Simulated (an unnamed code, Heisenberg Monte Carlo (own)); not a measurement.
# From J_ij to an ordering temperature, by hand: 1 ML V on W(110), 3 substrate layers

Task: from a short table of exchange couplings for 1 ML V on W(110), 3 substrate layers, derive the molecular field and what follows from it.

Main program and level: unnamed code; r²SCAN; plane-wave spin-polarised DFT, collinear, default PAW files, exchange couplings from one run's states.

In doubt: couplings from runs with rigid moments are approximate, which bears on exchange couplings and what follows from them.

## 1. Starting point

The cell holds 8 atoms: 6 W and 2 V. Its edges and angles: a = 5.481 Å, b = 3.165 Å, c = 20.676 Å, α = 90.0°, β = 90.0°, γ = 54.7°. pseudomorphic film on a typed substrate lattice, hard-sphere layer spacings, unrelaxed, 14 A of vacuum. Vacuum lies along c.

Coordinates:

```cif
data_structure
_symmetry_space_group_name_H-M 'P 1'
_symmetry_Int_Tables_number 1
_cell_length_a 5.4814
_cell_length_b 3.1647
_cell_length_c 20.6760
_cell_angle_alpha 90.000
_cell_angle_beta 90.000
_cell_angle_gamma 54.736
_cell_volume 292.85
loop_
_atom_site_label
_atom_site_type_symbol
_atom_site_fract_x
_atom_site_fract_y
_atom_site_fract_z
_atom_site_occupancy
W1 W 0.00000 0.00000 0.33856 1
W2 W 0.50000 0.00000 0.33856 1
W3 W 0.00000 0.50000 0.44679 1
W4 W 0.50000 0.50000 0.44679 1
W5 W 0.00000 0.00000 0.55502 1
W6 W 0.50000 0.00000 0.55502 1
V7 V 0.00000 0.50000 0.66144 1
V8 V 0.50000 0.50000 0.66144 1
```

## 2. Given

Input file input.yaml:

```yaml
crystal:
  lattice:
    - [3.16469, -4.475548, 0.0]
    - [3.16469, 0.0, 0.0]
    - [0.0, 0.0, 20.676044]
  atoms:
    - { symbol: W, position: [0.0, 0.0, 0.338556] }
    - { symbol: W, position: [0.5, 0.0, 0.338556] }
    - { symbol: W, position: [0.0, 0.5, 0.446786] }
    - { symbol: W, position: [0.5, 0.5, 0.446786] }
    - { symbol: W, position: [0.0, 0.0, 0.555017] }
    - { symbol: W, position: [0.5, 0.0, 0.555017] }
    - { symbol: V, position: [0.0, 0.5, 0.661444], spin: 1.8 }
    - { symbol: V, position: [0.5, 0.5, 0.661444], spin: -1.8 }
magnetization:
  spin_polarized: true
kpoints:
  mp_grid: { grid: [7, 14, 1] }
  band_path:
    path:
      - [0.0, 0.0, 0.0]
      - [0.5, 0.5, 0.0]
      - [0.0, 0.5, 0.0]
      - [-0.5, 0.0, 0.0]
      - [0.0, 0.0, 0.0]
    npoints: 11
hamiltonian:
  xc: r2scan
scf:
  occupations: { method: fermi_dirac, width: 0.1 }
  lower_state_search: "off"
output:
  write_bands: true
  eigenstates:
    nscf_kmesh: { grid: [11, 22, 1] }
    top_band: c110
    exchange_couplings: { magnetic: [{ species: V }], moments: rigid }
checkpoint:
  read: ground.run
```

Command:

```
$ dft run input.yaml --threads 4 --pin off --max-ram 8192MiB --backend cpu --events-out ev --progress --plain --runs-dir out
```

Numbers of over 12 decimals in the logs are rounded to 6 here.

What it wrote:

```text
[...]
k-point 0 ↑: bands = [... 51 lower, 5.6296, 5.7876, 5.8573, 6.7404, 6.8126, 7.0562, 7.2297, 7.7071, ... 10 higher]
  k-point 1 ↑: bands = [... 51 lower, 5.6059, 5.7285, 5.9254, 6.4009, 6.7452, 6.9551, 7.3428, 7.7707, ... 10 higher]
  k-point 2 ↑: bands = [... 51 lower, 5.5084, 5.6730, 5.9663, 6.2150, 6.6029, 6.6816, 7.1354, 7.4094, ... 10 higher]
  k-point 31 ↓: bands = [... 51 lower, 5.4847, 5.5557, 5.7787, 5.8664, 5.9895, 6.0707, 6.4122, 6.4152, ... 10 higher]
[key lines of the parts left out:]
SCF converged after 3 iterations
Magnetization: 0.0000 μB (55.0000 up, 55.0000 down)
Free energy (F): -68212.544559 eV
Fermi energy:    6.265786 eV
```

Wall time 21 min (4 threads of Arm Neoverse N1, shared host); peak memory 4.8 GiB.

This run about the antiferromagnetic state, at rigid moments, gave the couplings below. The convention is E = −Σ J_ij e_i·e_j over ordered pairs of unit vectors, so every pair counts twice and J > 0 favours parallel moments. The V atoms that carry the moments see the same couplings, so one of them stands for all; s is +1 for neighbours whose moment is parallel in this state and −1 for opposed ones.

```
distance (Å)  neighbours z   s  J (meV)
        2.74             4  -1    -40.7
        3.16             2  +1     8.91
        4.48             2  +1     5.94
        5.25             4  -1    -1.61
```

Shells beyond 5.25 Å are left out: from this cut on the running sum stays, over the next shells, within 2.5 % of the sum out to 9.0 Å, so closeness to the program's value is partly built in; the exercise shows the formula.

## 3. Mean-field temperature

Replace the neighbours of one spin by their thermal mean, ⟨e_j⟩ = s_j m ẑ. Since each pair enters the energy twice, the spin feels E = −h e_z with h = 2 J₀ m and J₀ = Σ z s J. A classical unit vector in this field has m = L(h/k_BT), and the Langevin function starts as L(x) ≈ x/3. A solution with m ≠ 0 first appears where 2 J₀/(3 k_BT) = 1.

| distance (Å) | z × s × J | term (meV) | running J₀ (meV) | 2 J₀/3k_B (K) |
| --- | --- | --- | --- | --- |
| 2.74 | 4 × (-1) × (-40.7) | 163 | 163 | 1260 |
| 3.16 | 2 × (+1) × (8.91) | 17.8 | 181 | 1397 |
| 4.48 | 2 × (+1) × (5.94) | 11.9 | 192 | 1489 |
| 5.25 | 4 × (-1) × (-1.61) | 6.44 | 199 | 1539 |

With k_B = 0.08617 meV/K: T = 2 × 198.9 / (3 × 0.08617) = 1539 K. The program, summing all shells, gives 1565 K.

## 4. Results

- J₀ from the table: 199 meV
- mean-field temperature by hand: 1539 K
- mean-field temperature of the program: 1565 K

**Reading.** The table gives J₀ = 199 meV and a mean-field temperature of 1539 K, 1.7 % from the program's value. Summed by distance, the neighbours at 2.74 Å support the order most, with 163 meV.

To bear in mind: Isotropic couplings in fewer than three dimensions give no order above 0 K, so the mean-field number is a scale of the couplings and no transition. This exercise is set only for crystals whose listed pairs give the program's mean-field value within 4 %, so that agreement is no test of the method. Temperatures are for classical spins of fixed length. Couplings at rigid moments can miss size and sign. The program's own search for lower states was off in the run that this rests on.

[Logs and program files are shortened in this print: banners, set-up blocks, solver, clock and traceback lines can be left out without a mark of their own.]

[Logs are printed without paths, hosts, clocks, repeated set-up lines and the standing remarks that a program may print on its own settings, such as how far it seeks lower states.]

[Hosts, paths, dates, database ids (printed as entryN), source tags and the programs' standing remarks are cut or masked in the printed files.]

[Where a cell is said to come from a database of computed structures, the database is the Materials Project.]
